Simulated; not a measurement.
# Calculated records

```xyz
22
Lattice="2.773 0.000 0.000 -1.387 2.402 0.000 0.000 0.000 63.285" Properties=species:S:1:pos:R:3 subject="Current across vacuum gaps: Pt(111) / 4.0 Å vacuum / Pt(111) and others" method="plane-wave DFT, PBE, PAW files; density and current solved under bias between two reservoirs (Landauer), atoms on ideal sites (and 2 further levels or steps)" program="unnamed code" settings_of_one_run="cutoff 420 eV, 8×8×1 k-mesh, Fermi-Dirac occupations, smearing width 0.1 eV, left face Pt(111), right face Pt(111), gap 4 A, plane to plane" cost="2 runs, 9.8 min in all on 8 threads of Arm Neoverse V1, shared host (the runs of this entry)" notes="The program’s warnings: xc potential rough in thin density. Spin-orbit coupling is left out, which matters for Pt." i_v_at_0p4_v_gap_4_a="0.2349 G0 per cell" i_v_at_0p4_v_gap_5p5_a="0.01147 G0 per cell" decay_constant_beta_between_the_two_widest_gaps="2.01 Å⁻¹" apparent_barrier_2beta_2_8m_from_the_widest_gaps="3.86 eV"
Pt    0.000    0.000    7.000
Pt    0.000    1.601    9.264
Pt    1.387    0.801   11.529
Pt    0.000    0.000   13.793
Pt    0.000    1.601   16.057
Pt    1.387    0.801   18.321
Pt    0.000    0.000   20.586
Pt    0.000    1.601   22.850
Pt    1.387    0.801   25.114
Pt    0.000    0.000   27.378
Pt    0.000    1.601   29.643
Pt    0.000    0.000   33.643
Pt    0.000    1.601   35.907
Pt    1.387    0.801   38.171
Pt    0.000    0.000   40.435
Pt    0.000    1.601   42.700
Pt    1.387    0.801   44.964
Pt    0.000    0.000   47.228
Pt    0.000    1.601   49.492
Pt    1.387    0.801   51.757
Pt    0.000    0.000   54.021
Pt    0.000    1.601   56.285
```

[Logs are printed without paths, hosts, clocks, repeated set-up lines and the standing remarks that a program may print on its own settings, such as how far it seeks lower states.]

[Hosts, paths, dates, database ids (printed as entryN), source tags and the programs' standing remarks are cut or masked in the printed files.]
